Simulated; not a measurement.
# Scatterers in a linear Sn chain

Wanted: T(E), conductance and thermopower of the chain with each of a few defects.

Main program and level: unnamed code; DFT PBE, plane waves, PAW; relaxation of a chain's period, in the first sound run; inputs show where later runs differ.

**1. The starting structure**

The cell holds 1 atom: 1 Sn. Its edges and angles: a = 7.500 Å, b = 7.500 Å, c = 2.585 Å, α = 90.0°, β = 90.0°, γ = 90.0°. Vacuum lies along a and b. The structure's axis is c.

**2. Relaxation of atoms and period**

Band widths follow the bond lengths, so the chain is relaxed first. The atoms and the third cell vector are free; the box across stays fixed as vacuum. Moments are seeded so that a magnetic state can form if it lies lower. A Fermi-Dirac smearing is set since the result may be a metal. The pressure printed is a third of the stress's trace over the whole box, vacuum included; only the stress along the axis is relaxed.

Contents of input.yaml:

```yaml
crystal:
  lattice:
    - [7.5, 0.0, 0.0]
    - [0.0, 7.5, 0.0]
    - [0.0, 0.0, 2.5854]
  atoms:
    - { symbol: Sn, position: [0.5, 0.5, 0.0], spin: 0.5 }
magnetization:
  spin_polarized: true
kpoints:
  mp_grid: { grid: [1, 1, 31] }
scf:
  occupations: { method: fermi_dirac, width: 0.05 }
hamiltonian:
  xc: pbe
relax:
  cell: { fix: [a, b, alpha, beta, gamma] }
  max_steps: 60
```

The run is started by

```
$ dft run input.yaml --threads 4 --pin off --max-ram 8192MiB --backend cpu --events-out ev --progress --plain --runs-dir out
```

Numbers of over 12 decimals in the logs are rounded to 6 here.

Output:

```text
Engine: dft, x86_64-unknown-linux-gnu
Pseudopotentials: kind: paw
Pseudopotential: Sn, paw, valence charge 14, recommended cutoff 420 eV (normal), Sn.paw
Functional definition: PBE
  parameter kappa = 0.804
  parameter beta = 0.066725
  exchange = pbe_x(kappa = kappa, mu = beta*pi^2/3)
  correlation = pbe_c(beta = beta)
Crystal: 1 atoms, lattice volume = 145.429 Å³
Basis set: ecut = 420 eV, 2857 PW (Γ), exchange–correlation on 108×108×36 points (8 copies of the dense FFT grid, shifted against one another)
Bands: 12, of which v1, the nominal top of the filled ones, is band 7 counted from 1 (6 counted from 0)
Symmetry: 16 space group operations
Space group: P4/mmm (ITA 123), of the structure as read, at distance tolerance 5.3e-5 Å
Magnetic group: BNS 123.339 (UNI 999), of the structure as read, at distance tolerance 5.3e-5 Å
k-points: 16 of 31
Non-local potential: Sn, projectors of the file, l = 0: 2, l = 1: 2, l = 2: 2, l = 3: 2
PAW form: soft (Blöchl's): semilocal exchange-correlation on the pseudo side does not see the compensation charge
PAW one-centre angular grid: Sn, 590 points (default); XC on 64 Gauss nodes
Initial density: superposition of atomic densities (neutral atoms: chi_scale 0, normalization atom)
Starting moments: Σ|m| = 0.5 μB on 1 of 1 site
Initial wavefunctions: pseudopotential atomic-orbital guess
Functional: x = pbe(κ = 0.804, μ = 0.219515), c = pbe(β = 0.066725)
iter 1 solved again at ethr=1.22e-3 eV; its pass at ethr=3.10e-3 eV (dr2=1.71e-1 eV) is discarded
SCF iter   1: F=—  HF=-6022.777890 eV  |F-HF|=—  |Δ(HF+E_count)|=         —  Δρ=1.18e-2 (↑1.18e-2 ↓1.14e-2)  dr2=1.73e-1  dr2_m=1.57e-1  M=0.055 μB ∫|m|=0.055 μB  β_m=0.30  ethr=1.22e-3  ⟨swp⟩=1.0  Hψ=3439  notcnv=0
preconditioner: auto → none  [insulator: Δε(μ)=0.212 eV  Ē_g=8.920 eV  σ=0.050 eV  W_gap=0.52  n_scr=12 (ndim 8)  ℏωp=6.2 eV  f_vac=0.606  D(μ)=0.83/eV (n_scr^D=4)  ε∞_Penn≈1.5]
SCF iter   2: F=—  HF=-6022.749550 eV  |F-HF|=—  |Δ(HF+E_count)|=   2.83e-2  Δρ=8.21e-3 (↑8.21e-3 ↓7.99e-3)  dr2=6.13e-2  dr2_m=7.86e-2  M=0.046 μB ∫|m|=0.046 μB  β_m=0.30  ethr=1.22e-3  ⟨swp⟩=2.0  Hψ=494  notcnv=0
SCF iter   3: F=—  HF=-6022.735924 eV  |F-HF|=—  |Δ(HF+E_count)|=   1.36e-2  Δρ=5.55e-3 (↑5.35e-3 ↓5.55e-3)  dr2=1.01e-3  dr2_m=3.93e-2  M=0.038 μB ∫|m|=0.038 μB  β_m=0.30  ethr=4.38e-4  ⟨swp⟩=2.7  Hψ=659  notcnv=0
SCF iter   4: F=—  HF=-6022.739874 eV  |F-HF|=—  |Δ(HF+E_count)|=   3.95e-3  Δρ=3.93e-3 (↑3.76e-3 ↓3.93e-3)  dr2=1.52e-4  dr2_m=1.96e-2  M=0.032 μB ∫|m|=0.032 μB  β_m=0.30  ethr=7.24e-6  ⟨swp⟩=2.6  Hψ=673  notcnv=0
SCF iter   5: F=—  HF=-6022.741906 eV  |F-HF|=—  |Δ(HF+E_count)|=   2.03e-3  Δρ=2.76e-3 (↑2.68e-3 ↓2.76e-3)  dr2=1.02e-5  dr2_m=9.85e-3  M=0.026 μB ∫|m|=0.026 μB  β_m=0.30  ethr=1.09e-6  ⟨swp⟩=2.3  Hψ=596  notcnv=0
SCF iter   6: F=—  HF=-6022.742928 eV  |F-HF|=—  |Δ(HF+E_count)|=   1.02e-3  Δρ=1.92e-3 (↑1.92e-3 ↓1.92e-3)  dr2=3.32e-7  dr2_m=4.93e-3  M=0.022 μB ∫|m|=0.022 μB  β_m=0.30  ethr=7.32e-8  ⟨swp⟩=1.9  Hψ=539  notcnv=0
SCF iter   7: F=—  HF=-6022.743462 eV  |F-HF|=—  |Δ(HF+E_count)|=   5.35e-4  Δρ=1.36e-3 (↑1.36e-3 ↓1.36e-3)  dr2=6.50e-8  dr2_m=2.48e-3  M=0.018 μB ∫|m|=0.018 μB  β_m=0.30  ethr=2.37e-9  ⟨swp⟩=2.6  Hψ=657  notcnv=0
Mixer restart at iter 7: flushing history
spin-set hold released at iteration 7 (site moments contracting): the magnetisation degrees of freedom join the quasi-Newton model from the next iteration; the mixer history was flushed
SCF iter   8: F=—  HF=-6022.743747 eV  |F-HF|=—  |Δ(HF+E_count)|=   2.85e-4  Δρ=9.68e-4 (↑9.68e-4 ↓9.68e-4)  dr2=2.90e-8  dr2_m=1.25e-3  M=0.015 μB ∫|m|=0.015 μB  β_m=0.65  ethr=4.64e-10  ⟨swp⟩=2.9  Hψ=676  notcnv=0
SCF iter   9: F=—  HF=-6022.744094 eV  |F-HF|=—  |Δ(HF+E_count)|=   3.47e-4  Δρ=4.27e-5 (↑4.27e-5 ↓4.27e-5)  dr2=1.48e-9  dr2_m=2.43e-6  M=0.005 μB ∫|m|=0.005 μB  β_m=0.82  ethr=2.07e-10  ⟨swp⟩=3.5  Hψ=888  notcnv=0
SCF iter  10: F=—  HF=-6022.744107 eV  |F-HF|=—  |Δ(HF+E_count)|=   1.35e-5  Δρ=2.27e-5 (↑2.27e-5 ↓2.26e-5)  dr2=4.44e-10  dr2_m=6.86e-7  M=0.003 μB ∫|m|=0.003 μB  β_m=0.91  ethr=1.06e-11  ⟨swp⟩=5.2  Hψ=1238  notcnv=0
SCF iter  11: F=—  HF=-6022.744112 eV  |F-HF|=—  |Δ(HF+E_count)|=   4.37e-6  Δρ=1.66e-6 (↑1.56e-6 ↓1.66e-6)  dr2=3.74e-9  dr2_m=2.65e-9  M=0.000 μB ∫|m|=0.000 μB  β_m=0.94  ethr=3.17e-12  ⟨swp⟩=5.2  Hψ=1239  notcnv=0
SCF iter  12: F=—  HF=-6022.744112 eV  |F-HF|=—  |Δ(HF+E_count)|=   1.80e-8  Δρ=7.35e-7 (↑7.26e-7 ↓7.35e-7)  dr2=3.10e-9  dr2_m=5.83e-11  M=0.000 μB ∫|m|=0.000 μB  β_m=0.76  ethr=3.17e-12  ⟨swp⟩=4.0  Hψ=1014  notcnv=0
SCF iter  13: F=-6022.744112 eV  HF=-6022.744112 eV  |F-HF|=3.55e-11  |Δ(HF+E_count)|=   1.58e-9  Δρ=9.85e-8 (↑9.70e-8 ↓9.85e-8)  dr2=3.91e-13  dr2_m=1.26e-11  M=0.000 μB ∫|m|=0.000 μB  ethr=3.17e-12  ⟨swp⟩=3.0  Hψ=966  notcnv=0
WARN: the starting moments were not kept: the SCF closed with an absolute magnetisation of 4.9e-6 μB, where they sum to 0.5 μB in size (1 site). That is at most 0.1 of that sum. Measured as dr2_m measures the in/out step, that magnetisation stands 1.8e-12 eV from none, at or under the dr2_threshold of 1.0e-7 eV: it is no larger than a step whose dr2_m would equal this threshold. The system may hold no moment; this SC [...]
SCF 1 converged in 13 iterations: F = -6022.744112 eV  dr2 = 3.91e-13
  greatest PAW one-centre occupation: 0.991 electrons in one spin orbital (limit 2), on the Sn atom at site 0 (counted from 0), in its partial waves of l = 2
relax step   1: F+E_penalty+E_count = -6022.74411169 eV  Δ(F+E_penalty+E_count) = +0.000e0 eV  max|allowed force component| = 0.000e0 eV/Å  Δτ_max = 0.0000 Å  P = +1.419 GPa  Ω = 145.429 Å³  fix = [a, b, alpha, beta, gamma]  reactions: a +0.250, b +0.250 GPa  (13 SCF iters, dr2 threshold 1.00e-7 eV, accepted)
Crystal: 1 atoms, lattice volume = 152.518 Å³
Basis set: ecut = 420 eV, 3033 PW (Γ), exchange–correlation on 108×108×36 points (8 copies of the dense FFT grid, shifted against one another)
Initial density: handed on by an earlier stage of this run
Starting moments: Σ|m| = 0.5 μB on 1 of 1 site; this step starts from the density that it was given
Initial wavefunctions: those handed on with the density
iter 1 solved again at ethr=4.38e-5 eV; its pass at ethr=3.10e-3 eV (dr2=6.13e-3 eV) is discarded
SCF iter   1: F=—  HF=-6022.827630 eV  |F-HF|=—  |Δ(HF+E_count)|=         —  Δρ=8.92e-4 (↑8.09e-4 ↓8.92e-4)  dr2=6.41e-3  dr2_m=2.40e-4  M=-0.007 μB ∫|m|=0.007 μB  β_m=0.30  ethr=4.38e-5  ⟨swp⟩=1.5  Hψ=3293  notcnv=0
[...]
SCF iter   7: F=-6022.830549 eV  HF=-6022.830549 eV  |F-HF|=9.44e-10  |Δ(HF+E_count)|=   5.37e-9  Δρ=4.95e-7 (↑4.79e-7 ↓4.95e-7)  dr2=9.86e-12  dr2_m=3.31e-10  M=-0.000 μB ∫|m|=0.000 μB  β_m=0.98  ethr=6.62e-12  ⟨swp⟩=1.5  Hψ=1130  notcnv=0
iter 8 did not close the SCF: its close was put off for a magnetic moment that had not settled (scf_convergence_deferred on its scf_iter line)
SCF iter   8: F=-6022.830549 eV  HF=-6022.830549 eV  |F-HF|=1.81e-10  |Δ(HF+E_count)|=   2.78e-9  Δρ=2.13e-7 (↑2.06e-7 ↓2.13e-7)  dr2=9.41e-12  dr2_m=5.97e-11  M=-0.000 μB ∫|m|=0.000 μB  β_m=0.99  ethr=1.00e-12  ⟨swp⟩=1.0  Hψ=1128  notcnv=0
SCF iter   9: F=-6022.830549 eV  HF=-6022.830549 eV  |F-HF|=9.09e-13  |Δ(HF+E_count)|=  5.93e-10  Δρ=1.40e-8 (↑1.40e-8 ↓1.35e-8)  dr2=5.50e-13  dr2_m=8.74e-14  M=-0.000 μB ∫|m|=0.000 μB  ethr=1.00e-12  ⟨swp⟩=1.0  Hψ=1123  notcnv=0
the starting moments were not kept: the SCF closed with an absolute magnetisation of 1.9e-6 μB, where they sum to 0.5 μB in size (1 site). That is at most 0.1 of that sum. Measured as dr2_m measures the in/out step, that magnetisation stands 2.9e-13 eV from none, at or under the dr2_threshold of 1.0e-7 eV: it is no larger than a step whose dr2_m would equal this threshold.
SCF 3 converged in 9 iterations: F = -6022.830549 eV  dr2 = 5.50e-13
relax step   3: F+E_penalty+E_count = -6022.83054933 eV  Δ(F+E_penalty+E_count) = -4.706e-3 eV  max|allowed force component| = 0.000e0 eV/Å  Δτ_max = 0.0000 Å  P = +0.333 GPa  Ω = 153.895 Å³  energy of the carried Pulay correction = -5.425e-4 eV  fix = [a, b, alpha, beta, gamma]  reactions: a +0.247, b +0.247 GPa  (9 SCF iters, dr2 threshold 1.00e-7 eV, accepted)
[...]
relax step   4: F+E_penalty+E_count = -6022.82170628 eV  Δ(F+E_penalty+E_count) = +8.843e-3 eV  max|allowed force component| = 0.000e0 eV/Å  Δτ_max = 0.0000 Å  P = -0.216 GPa  Ω = 160.585 Å³  energy of the carried Pulay correction = -9.614e-4 eV  fix = [a, b, alpha, beta, gamma]  (8 SCF iters, dr2 threshold 1.00e-7 eV, rejected (line search))
[...]
relax step   5: F+E_penalty+E_count = -6022.83530192 eV  Δ(F+E_penalty+E_count) = -4.753e-3 eV  max|allowed force component| = 0.000e0 eV/Å  Δτ_max = 0.0000 Å  P = +0.228 GPa  Ω = 155.962 Å³  energy of the carried Pulay correction = -6.728e-4 eV  fix = [a, b, alpha, beta, gamma]  reactions: a +0.243, b +0.243 GPa  (9 SCF iters, accepted)
[...]
relax step   6: F+E_penalty+E_count = -6022.83574090 eV  Δ(F+E_penalty+E_count) = -4.390e-4 eV  max|allowed force component| = 0.000e0 eV/Å  Δτ_max = 0.0000 Å  P = +0.156 GPa  Ω = 156.794 Å³  energy of the carried Pulay correction = -7.251e-4 eV  fix = [a, b, alpha, beta, gamma]  reactions: a +0.242, b +0.242 GPa  (7 SCF iters, dr2 threshold 9.83e-8 eV, accepted)
Basis set: ecut = 420 eV, 3129 PW (Γ), exchange–correlation on 108×108×40 points (8 copies of the dense FFT grid, shifted against one another)
Initial wavefunctions: pseudopotential atomic-orbital guess (no wavefunctions were taken with the density)
iter 1 solved again at ethr=7.34e-7 eV; its pass at ethr=3.10e-3 eV (dr2=1.03e-4 eV) is discarded
SCF iter   1: F=—  HF=-6022.836257 eV  |F-HF|=—  |Δ(HF+E_count)|=         —  Δρ=2.37e-5 (↑2.37e-5 ↓2.37e-5)  dr2=7.69e-7  dr2_m=7.62e-12  M=-0.000 μB ∫|m|=0.000 μB  β_m=0.30  ethr=7.34e-7  ⟨swp⟩=2.8  Hψ=3652  notcnv=0
preconditioner: auto → none  [insulator: Δε(μ)=0.199 eV  Ē_g=8.155 eV  σ=0.050 eV  W_gap=0.67  n_scr=12 (ndim 8)  ℏωp=5.9 eV  f_vac=0.627  D(μ)=1.28/eV (n_scr^D=8)  ε∞_Penn≈1.5]
SCF iter   2: F=—  HF=-6022.836257 eV  |F-HF|=—  |Δ(HF+E_count)|=   3.87e-7  Δρ=1.61e-5 (↑1.61e-5 ↓1.61e-5)  dr2=3.14e-7  dr2_m=5.70e-12  M=-0.000 μB ∫|m|=0.000 μB  β_m=0.54  ethr=5.49e-9  ⟨swp⟩=2.2  Hψ=599  notcnv=0
SCF iter   3: F=—  HF=-6022.836258 eV  |F-HF|=—  |Δ(HF+E_count)|=   8.13e-7  Δρ=2.59e-6 (↑2.59e-6 ↓2.59e-6)  dr2=8.40e-9  dr2_m=1.74e-12  M=-0.000 μB ∫|m|=0.000 μB  β_m=0.65  ethr=2.24e-9  ⟨swp⟩=2.4  Hψ=612  notcnv=0
SCF iter   4: F=—  HF=-6022.836258 eV  |F-HF|=—  |Δ(HF+E_count)|=   3.03e-8  Δρ=2.12e-7 (↑2.12e-7 ↓2.11e-7)  dr2=1.18e-10  dr2_m=5.66e-13  M=-0.000 μB ∫|m|=0.000 μB  β_m=0.65  ethr=6.00e-11  ⟨swp⟩=2.0  Hψ=482  notcnv=0
SCF iter   5: F=-6022.836258 eV  HF=-6022.836258 eV  |F-HF|=1.00e-11  |Δ(HF+E_count)|=   1.25e-8  Δρ=5.33e-8 (↑5.33e-8 ↓5.02e-8)  dr2=7.20e-12  dr2_m=2.64e-13  M=-0.000 μB ∫|m|=0.000 μB  ethr=1.00e-12  ⟨swp⟩=6.3  Hψ=1522  notcnv=0
the starting moments were not kept: the SCF closed with an absolute magnetisation of 2.3e-6 μB, where they sum to 0.5 μB in size (1 site). That is at most 0.1 of that sum. Measured as dr2_m measures the in/out step, that magnetisation stands 3.4e-13 eV from none, at or under the dr2_threshold of 1.0e-11 eV: it is no larger than a step whose dr2_m would equal this threshold.
SCF 7 converged in 5 iterations: F = -6022.836258 eV  dr2 = 7.20e-12
relax step   7: F+E_penalty+E_count = -6022.83625792 eV  Δ(F+E_penalty+E_count) = -5.170e-4 eV  max|allowed force component| = 0.000e0 eV/Å  Δτ_max = 0.0000 Å  P = +0.152 GPa  Ω = 156.794 Å³  fix = [a, b, alpha, beta, gamma]  reactions: a +0.240, b +0.240 GPa  stress off target by 2.45e-2 GPa on what of the cell is left free  SCF on the basis re-selected at this cell (its energy is not comparable with the rows above)  (5 SCF iters)
basis re-selected at this cell: Δ(F+E_penalty+E_count) = -5.170e-4 eV, ΔP = -0.004 GPa vs the last step (what re-selecting the basis moved, of the pressure what is left beyond the Pulay correction that the steps carried, after the strain that the cell walked since its last selection, with what the two solves' SCF thresholds leave and, on support functions, any second-order correction that the steps lacked; it is no measure of the basis error at this ecutwfc). The dense FFT grid was sized anew with the basis: this SCF ran on 54×54×20 points, the steps before it on 54×54×18, so part of this shift can come from that change (see relax.cell in the input reference). [rest of the remark cut]
SCF converged after 5 iterations
Magnetization: -0.0000 μB (7.0000 up, 7.0000 down)
Absolute magnetization: 0.0000 μB (∫|ρ↑−ρ↓|, with the PAW one-centre terms)
Spin contamination: 0.0000 ħ² per cell (⟨S²⟩ above its minimum at these occupations)
Per-site moments (μB) at R_I (Å): [(-5.905273356205926e-7, 1.149821)]
Free energy (F): -6022.836258 eV
Harris-Foulkes:  -6022.836258 eV  (|F-HF|=1.00e-11)
Internal energy: -6022.825862 eV  (E = F + TS)
E sigma→0 (E₀):  -6022.831060 eV
Entropy (-TS):   -0.010396 eV (-10.396 meV/atom)
Fermi energy:    -1.733841 eV
--- Per-component energies (eV) ---
  E_band       = -251.262216
  E_kinetic    = 185.120001
  E_local      = -2477.335024  (includes V_loc(G=0)·N_el)
  E_nonlocal   = -32.695258
  E_hartree    = 1260.196326
  E_xc         = -381.322214
  E_vxc        = -94.078564  (∫ρ·V_xc dr)
  E_paw        = -4134.637834  (= ΣΔE_a)
  E_vpaw       = -352.666033  (= ΣTr[D̂ρ^β])
  E_aug_tail   = -0.000000  (compensation charges beyond the density's cutoff)
  E_ewald      = -442.151859
  E_smearing   = -0.010396  (= −TS)
  E_closure    = -0.000000  (closes the sum)
  Σ components = -6022.836258   (vs F -6022.836258, Δ=0.00e0)
--- Forces (eV/Å), atoms counted from 1 ---
  atom   1  Sn     0.00000000    -0.00000000     0.00000000
  max |Σ_I F_I| component: 6.31e-30 eV/Å
--- Stress (GPa, compression-positive) ---
        0.240371       0.000000       0.000000
        0.000000       0.240371       0.000000
        0.000000       0.000000      -0.024524
  P = ⅓ Tr σ = 0.1521 GPa (1.521 kbar)
--- Relaxed structure (6 steps of the walk, 5 accepted, 1 SCFs on fresh bases) ---
  F+E_penalty+E_count = -6022.83625792 eV   max|allowed force component| = 0.000e0 eV/Å   (the final SCF, on the basis selected at the relaxed cell)
  cell:  # Å, volume = 156.7938 Å³
    - [7.5, 0.0, 0.0]
    - [0.0, 7.5, 0.0]
    - [0.0, 0.0, 2.787445]
  atoms:
    - { symbol: Sn, position: [0.5, 0.5, 0.0] }
```

Elapsed: 5.5 s, on 4 threads of AMD EPYC 9B14 (Zen 4), shared host; peak memory 0.47 GiB.

The steps of the relaxation:

```
step  energy less that of the first step (eV)  largest force component (eV/Å)  pressure (GPa)  volume (Å³)
   1                                   0.0000                          0.0000            1.42       145.43
   2                                  -0.0817                          0.0000            0.37       152.52
   3                                  -0.0864                          0.0000            0.33       153.89
   4                                  -0.0776                          0.0000           -0.22       160.58
   5                                  -0.0912                          0.0000            0.23       155.96
   6                                  -0.0916                          0.0000            0.16       156.79
  7*                                  -0.0921                          0.0000            0.15       156.79
```

Relaxation steps marked * repeat the geometry before them on a plane-wave basis chosen anew for their cell, so energy and pressure can jump there. Relaxation step 4 was tried and not accepted.

```
cell as run  before  after  change
      c (Å)   2.585  2.787  +7.8 %
```

The relaxed structure:

```xyz
1
Lattice="7.5000 0.0000 0.0000 0.0000 7.5000 0.0000 0.0000 0.0000 2.7874" Properties=species:S:1:pos:R:3
Sn    3.7500    3.7500    0.0000
```

This step gave:

* energy at zero smearing: -6022.8311 eV
* cell length along the wire: 2.787 Å

The cell's length comes to 2.787 Å with no moment.

(Part 1 of 5 ends here.)

[Logs are printed without paths, hosts, clocks, repeated set-up lines and the standing remarks that a program may print on its own settings, such as how far it seeks lower states.]

[Hosts, paths, dates, database ids (printed as entryN), source tags and the programs' standing remarks are cut or masked in the printed files.]
